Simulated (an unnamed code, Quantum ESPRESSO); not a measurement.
# Band edges of 1T-HgF2, 1 layer under strain, part 2 of 2

Aim: band edges, gap and stiffness of 1T-HgF2, 1 layer under biaxial strain.

Quantum ESPRESSO 7.5; plane-wave DFT, PBE, GBRV ultrasoft pseudopotentials; geometry by the unnamed code with PAW datasets.

So far: The starting structure; Relaxation with the unnamed code.

## Step 3: Running the series

Under ESM bc1 levels count from the vacuum, or from the mean of the two vacuum levels where the sheet has a dipole, so band edges at unlike strains can be compared.

Level of this step: plane-wave DFT, PBE, GBRV ultrasoft pseudopotentials (Quantum ESPRESSO 7.5).

Input file run.py:

```python
import json
import numpy as np
from ase import Atoms
from ase.calculators.espresso import Espresso, EspressoProfile

profile = EspressoProfile(command='mpirun -n 2 pw.x -nk 2', pseudo_dir='../pseudo')
pseudopotentials = {'F': 'f_pbe_v1.4.uspp.F.UPF', 'Hg': 'hg_pbe_v1.uspp.F.UPF'}
system = {'ecutwfc': 40, 'ecutrho': 200, 'occupations': 'smearing', 'smearing': 'fd', 'degauss': 0.002}


def calculator(name, kpts, **extra):
    data = dict(control=dict(tprnfor=True, verbosity='high', disk_io='none'),
                system=system | extra,
                electrons=dict(conv_thr=1e-09, mixing_beta=0.4, mixing_mode='plain',
                               electron_maxstep=100))
    return Espresso(profile=profile, directory=name, pseudopotentials=pseudopotentials, kpts=kpts, input_data=data)


def centre(atoms):
    z = atoms.positions[:, 2]
    atoms.positions[:, 2] -= (z.max() + z.min()) / 2  # ESM wants the slab about z = 0
    return atoms

sheet = Atoms(
    ['F', 'Hg', 'F'],
    scaled_positions=[
        [0.6666666667, 0.3333333333, 0.4419101807],
        [0.0000000000, 0.0000000000, 0.4999993135],
        [0.3333333333, 0.6666666667, 0.5580905058]],
    cell=[
        [3.689138752440, 0.000000000000, 0.000000000000],
        [-1.844569376220, 3.194887877699, 0.000000000000],
        [0.000000000000, 0.000000000000, 17.192575857800]],
    pbc=True)

rows = []
for strain in [-0.03, -0.015, 0.0, 0.015, 0.03]:
    atoms = sheet.copy()
    atoms.set_cell(sheet.cell.array * [[1 + strain], [1 + strain], [1]], scale_atoms=True)
    atoms = centre(atoms)
    atoms.calc = calculator(f's{strain:+.3f}', (18, 18, 1), assume_isolated='esm', esm_bc='bc1', nbnd=17)
    energy = atoms.get_potential_energy()
    levels = np.array([atoms.calc.get_eigenvalues(kpt=i) for i in range(len(atoms.calc.get_ibz_k_points()))])
    top, bottom = levels[:, 12].max(), levels[:, 13].min()
    direct = (levels[:, 13] - levels[:, 12]).min()
    rows.append([strain, energy, top, bottom, direct])
    print(f'strain {strain:+.3f}: E = {energy:.5f} eV, valence top {top:.3f}, conduction bottom {bottom:.3f}, '
          f'gap {bottom - top:.3f}, least direct gap {direct:.3f} eV')

x, energy, top, bottom, direct = np.array(rows).T
area = np.linalg.norm(np.cross(*sheet.cell[:2]))
stiffness = np.polyfit(x, energy, 2)[0] / area * 16.0218  # C11 + C12, heights clamped
print(f'valence and conduction edges move by {np.polyfit(x, top, 1)[0]:.2f} and {np.polyfit(x, bottom, 1)[0]:.2f} eV per unit biaxial strain')
print(f'C11 + C12 with clamped heights: {stiffness:.1f} N/m')
json.dump(dict(rows=rows, stiffness=stiffness), open('result.json', 'w'))
```

The run is started by

```
OMP_NUM_THREADS=1 python run.py
```

The log of the run:

```text
strain -0.030: E = -2788.92291 eV, valence top -7.887, conduction bottom -6.114, gap 1.773, least direct gap 1.773 eV
strain -0.015: E = -2788.98375 eV, valence top -8.021, conduction bottom -6.249, gap 1.773, least direct gap 1.773 eV
strain +0.000: E = -2789.00630 eV, valence top -8.145, conduction bottom -6.379, gap 1.767, least direct gap 1.767 eV
strain +0.015: E = -2788.99569 eV, valence top -8.257, conduction bottom -6.502, gap 1.755, least direct gap 1.755 eV
strain +0.030: E = -2788.95645 eV, valence top -8.359, conduction bottom -6.620, gap 1.739, least direct gap 1.739 eV
valence and conduction edges move by -7.86 and -8.44 eV per unit biaxial strain
C11 + C12 with clamped heights: 100.7 N/m
```

The input that ASE wrote for the first run, and its log:

```
&CONTROL
   verbosity        = 'high'
   tprnfor          = .true.
   disk_io          = 'none'
   pseudo_dir       = '../pseudo'
/
&SYSTEM
   nbnd             = 17
   ecutwfc          = 40
   ecutrho          = 200
   occupations      = 'smearing'
   degauss          = 0.002
   smearing         = 'fd'
   assume_isolated  = 'esm'
   esm_bc           = 'bc1'
   ntyp             = 2
   nat              = 3
   ibrav            = 0
/
&ELECTRONS
   electron_maxstep = 100
   conv_thr         = 1e-09
   mixing_mode      = 'plain'
   mixing_beta      = 0.4
/
&IONS
/
&CELL
/
&FCP
/
&RISM
/
ATOMIC_SPECIES
F 18.998403163 f_pbe_v1.4.uspp.F.UPF
Hg 200.592 hg_pbe_v1.uspp.F.UPF

K_POINTS automatic
18 18 1  0 0 0

CELL_PARAMETERS angstrom
3.57846458986680 0.00000000000000 0.00000000000000
-1.78923229493340 3.09904124136803 0.00000000000000
0.00000000000000 0.00000000000000 17.19257585780000

ATOMIC_POSITIONS angstrom
F 1.7892322951 1.0330137470 -0.9987195262  
Hg 0.0000000000 0.0000000000 -0.0000177041  
F -0.0000000002 2.0660274943 0.9987195262
```

```text
Program PWSCF v.7.5 starts
[citation notice left out]

     Parallel version (MPI & OpenMP), running on       2 processor cores
     Number of MPI processes:                 2
     Threads/MPI process:                     1

     MPI processes distributed on     1 nodes
[... 1 line left out ...]

Warning: card &CELL ignored
Warning: card &FCP ignored
Warning: card &RISM ignored

     Current dimensions of program PWSCF are:
     Max number of different atomic species (ntypx) = 10
     Max number of k-points (npk) =  40000
     Max angular momentum in pseudopotentials (lmaxx) =  4
     Message from routine setup:
     using ibrav=0 with symmetry is DISCOURAGED, use correct ibrav instead

     K-points division:     npool     =       2
     Subspace diagonalization in iterative solution of the eigenvalue problem:
     a serial algorithm will be used

     G-vector sticks info
     --------------------
     sticks:   dense  smooth     PW     G-vecs:    dense   smooth      PW
     Sum         637     499    151                61491    44033    7301

     Using Slab Decomposition

     bravais-lattice index     =            0
     lattice parameter (alat)  =       6.7623  a.u.
     unit-cell volume          =    1286.6536 (a.u.)^3
     number of atoms/cell      =            3
     number of atomic types    =            2
     number of electrons       =        26.00
     number of Kohn-Sham states=           17
     kinetic-energy cutoff     =      40.0000  Ry
     charge density cutoff     =     200.0000  Ry
     scf convergence threshold =      1.0E-09
     mixing beta               =       0.4000
     number of iterations used =            8  plain     mixing
     Exchange-correlation= SLA  PW   PBE  PBE
                           (   1   4   3   4   0   0   0)

     Effective Screening Medium Method
     =================================
     Boundary Conditions: Vacuum-Slab-Vacuum
     total charge in unit cell        =   0.0000
     grid points for fit at edges     =        4

[... 10 lines left out ...]
     PseudoPot. # 1 for F  read from file:
     ../pseudo/f_pbe_v1.4.uspp.F.UPF
     Pseudo is Ultrasoft, Zval =  7.0
     Generated by new atomic code, or converted to UPF format
     Using radial grid of  799 points,  4 beta functions with:
                l(1) =   0
                l(2) =   0
                l(3) =   1
                l(4) =   1
     Q(r) pseudized with  8 coefficients,  rinner =    0.950   0.950   0.950

     PseudoPot. # 2 for Hg read from file:
     ../pseudo/hg_pbe_v1.uspp.F.UPF
     Pseudo is Ultrasoft + core correction, Zval = 12.0
     Generated by new atomic code, or converted to UPF format
     Using radial grid of  985 points,  6 beta functions with:
                l(1) =   0
                l(2) =   0
                l(3) =   1
                l(4) =   1
                l(5) =   2
                l(6) =   2
[... 533 lines left out ...]

          k = 0.0000 0.0000 0.0000 (  5501 PWs)   bands (ev):

   -29.2374 -28.7663 -13.5185 -13.5185 -12.9412 -11.6006 -11.6006 -10.2162
   -10.2162 -10.0600  -9.8551  -7.8869  -7.8869  -6.1135  -1.6380  -0.4414
     0.3553

     occupation numbers
     1.0000   1.0000   1.0000   1.0000   1.0000   1.0000   1.0000   1.0000
     1.0000   1.0000   1.0000   1.0000   1.0000   0.0000   0.0000   0.0000
     0.0000

[... 288 lines left out ...]

     the Fermi energy is    -6.8787 ev

!    total energy              =    -204.98207082 Ry
     estimated scf accuracy    <          1.9E-10 Ry
     smearing contrib. (-TS)   =      -0.00000000 Ry
     internal energy E=F+TS    =    -204.98207082 Ry

     The total energy is F=E-TS. E is the sum of the following terms:
     one-electron contribution =     341.62795859 Ry
     hartree contribution      =    -161.89999070 Ry
     xc contribution           =     -57.80013230 Ry
     ewald contribution        =    -326.90990640 Ry

     convergence has been achieved in  16 iterations

     negative rho (up, down):  2.661E-04 0.000E+00

     Forces acting on atoms (cartesian axes, Ry/au):

     atom    1 type  1   force =     0.00000000    0.00000000   -0.01858919
     atom    2 type  2   force =     0.00000000    0.00000000    0.00000000
     atom    3 type  1   force =     0.00000000    0.00000000    0.01858919
     The non-local contrib.  to forces
     atom    1 type  1   force =    -0.00000000   -0.00000000    0.63255649
     atom    2 type  2   force =     0.00000000   -0.00000000    0.00000000
     atom    3 type  1   force =     0.00000000   -0.00000000   -0.63255649
     The ionic contribution  to forces
     atom    1 type  1   force =    -0.00000000    0.00000000  -33.93131610
     atom    2 type  2   force =    -0.00000000   -0.00000000   -0.00042366
     atom    3 type  1   force =     0.00000000   -0.00000000   33.93173976
     The local contribution  to forces
     atom    1 type  1   force =    -0.00000002    0.00000002   33.28033424
     atom    2 type  2   force =     0.00000000    0.00000000    0.00211414
     atom    3 type  1   force =     0.00000002   -0.00000001  -33.28033523
     The core correction contribution to forces
     atom    1 type  1   force =     0.00000000    0.00000000    0.00000000
     atom    2 type  2   force =     0.00000000    0.00000000    0.00014549
     atom    3 type  1   force =     0.00000000    0.00000000    0.00000000
     The Hubbard contrib.    to forces
     atom    1 type  1   force =     0.00000000    0.00000000    0.00000000
     atom    2 type  2   force =     0.00000000    0.00000000    0.00000000
     atom    3 type  1   force =     0.00000000    0.00000000    0.00000000
     The SCF correction term to forces
     atom    1 type  1   force =    -0.00000000    0.00000000    0.00004751
     atom    2 type  2   force =    -0.00000000    0.00000000    0.00000002
     atom    3 type  1   force =     0.00000000   -0.00000000   -0.00004752

     Total force =     0.026289     Total SCF correction =     0.000067
     Message from routine punch:
     Nothing written, as per user request (disk_io='none')

[... 1 line left out ...]

[... 1 line left out ...]

[... 1 line left out ...]

[... 3 lines left out ...]

[... 1 line left out ...]

[... 2 lines left out ...]

[... 1 line left out ...]

[... 1 line left out ...]

=------------------------------------------------------------------------------=
   JOB DONE.
=------------------------------------------------------------------------------=
```

Numbers from this step:

* biaxial stiffness: 100.7 N/m

Table of band edge from the vacuum level by biaxial strain:

```csv
biaxial strain (%),valence top (eV),conduction bottom (eV)
-3.00,-7.89,-6.11
-1.50,-8.02,-6.25
0.00,-8.15,-6.38
1.50,-8.26,-6.50
3.00,-8.36,-6.62
```

The gap by biaxial strain:

```csv
biaxial strain (%),on the mesh (eV),least direct (eV)
-3.00,1.77,1.77
-1.50,1.77,1.77
0.00,1.77,1.77
1.50,1.76,1.76
3.00,1.74,1.74
```

The energy over the lowest by biaxial strain:

```csv
biaxial strain (%),energy over the lowest (meV)
-3.00,83.4
-1.50,22.5
0.00,0
1.50,10.6
3.00,49.8
```

## Step 4: Running the series: PBEsol, GBRV ultrasoft

Level of this step: plane-wave DFT, PBEsol, GBRV ultrasoft pseudopotentials (Quantum ESPRESSO 7.5).

run.py is the input of step 3 with these lines changed:

```diff
@@ -6,3 +6,3 @@
 profile = EspressoProfile(command='mpirun -n 2 pw.x -nk 2', pseudo_dir='../pseudo')
-pseudopotentials = {'F': 'f_pbe_v1.4.uspp.F.UPF', 'Hg': 'hg_pbe_v1.uspp.F.UPF'}
+pseudopotentials = {'F': 'f_pbesol_v1.4.uspp.F.UPF', 'Hg': 'hg_pbesol_v1.uspp.F.UPF'}
 system = {'ecutwfc': 40, 'ecutrho': 200, 'occupations': 'smearing', 'smearing': 'fd', 'degauss': 0.002}
```

The run is started by

```
OMP_NUM_THREADS=1 python run.py
```

The log of the run:

```text
strain -0.030: E = -2782.64252 eV, valence top -7.930, conduction bottom -6.210, gap 1.720, least direct gap 1.720 eV
strain -0.015: E = -2782.65601 eV, valence top -8.064, conduction bottom -6.343, gap 1.721, least direct gap 1.721 eV
strain +0.000: E = -2782.63356 eV, valence top -8.187, conduction bottom -6.470, gap 1.717, least direct gap 1.717 eV
strain +0.015: E = -2782.58022 eV, valence top -8.299, conduction bottom -6.591, gap 1.708, least direct gap 1.708 eV
strain +0.030: E = -2782.50042 eV, valence top -8.401, conduction bottom -6.707, gap 1.694, least direct gap 1.694 eV
valence and conduction edges move by -7.85 and -8.28 eV per unit biaxial strain
C11 + C12 with clamped heights: 93.8 N/m
```

Read from the output:

- biaxial stiffness: 93.84 N/m

The band edge from the vacuum level by biaxial strain:

```csv
biaxial strain (%),valence top (eV),conduction bottom (eV)
-3.00,-7.93,-6.21
-1.50,-8.06,-6.34
0.00,-8.19,-6.47
1.50,-8.30,-6.59
3.00,-8.40,-6.71
```

The gap by biaxial strain:

```csv
biaxial strain (%),on the mesh (eV),least direct (eV)
-3.00,1.72,1.72
-1.50,1.72,1.72
0.00,1.72,1.72
1.50,1.71,1.71
3.00,1.69,1.69
```

Energy over the lowest against biaxial strain:

```csv
biaxial strain (%),energy over the lowest (meV)
-3.00,13.5
-1.50,0
0.00,22.5
1.50,75.8
3.00,156
```

## Step 5: Worked from the printed numbers

Under equal strain ε in the plane, E = A (C11 + C12) ε². From the points at ±1.5 %: d²E/dε² = (22.54 + 10.61 − 2 × 0.00) meV / 0.015² = 147 eV, and 147/(2 × 11.786 Å²) × 16.02 = 100 N/m.

## Step 6: What came out

| Item | Value |
| --- | --- |
| C11 + C12, heights clamped, PBE, GBRV ultrasoft | 101 N/m |
| gap on the mesh at zero strain, PBE, GBRV ultrasoft | 1.77 eV |
| valence top below the vacuum at zero strain, PBE, GBRV ultrasoft | 8.15 eV |
| shift of the valence top per unit biaxial strain, PBE, GBRV ultrasoft | -7.9 eV |
| shift of the conduction bottom per unit biaxial strain, PBE, GBRV ultrasoft | -8.4 eV |
| C11 + C12, heights clamped, PBEsol, GBRV ultrasoft | 94 N/m |
| gap on the mesh at zero strain, PBEsol, GBRV ultrasoft | 1.72 eV |
| valence top below the vacuum at zero strain, PBEsol, GBRV ultrasoft | 8.19 eV |
| shift of the valence top per unit biaxial strain, PBEsol, GBRV ultrasoft | -7.8 eV |
| shift of the conduction bottom per unit biaxial strain, PBEsol, GBRV ultrasoft | -8.3 eV |

What this shows: The sheet's biaxial stiffness comes to 101 N/m and its gap at zero strain to 1.77 eV (PBE, GBRV ultrasoft). From −3 % to +3 % the gap on the mesh goes from 1.77 to 1.74 eV; it is direct at every strain. Heights are clamped under strain, which makes a sheet with several atomic planes too stiff. Zero strain is the PBE cell; under PBEsol the energy is lowest near -1.7 %, so its stiffness is taken away from its own minimum. Semilocal gaps are too small. Spin-orbit coupling is left out; depending on the atoms that carry the levels of interest, it can split and shift them by tenths of an eV to an eV or more.

[Logs are printed without paths, hosts, clocks, repeated set-up lines and the standing remarks that a program may print on its own settings, such as how far it seeks lower states.]

[Hosts, paths, dates, database ids (printed as entryN), source tags and the programs' standing remarks are cut or masked in the printed files.]

[Maps of the electrostatic potential energy from the unnamed code leave out the sawtooth potential of an applied field or a dipole correction, so their vacuum need not be flat; planar profiles and work functions include it.]
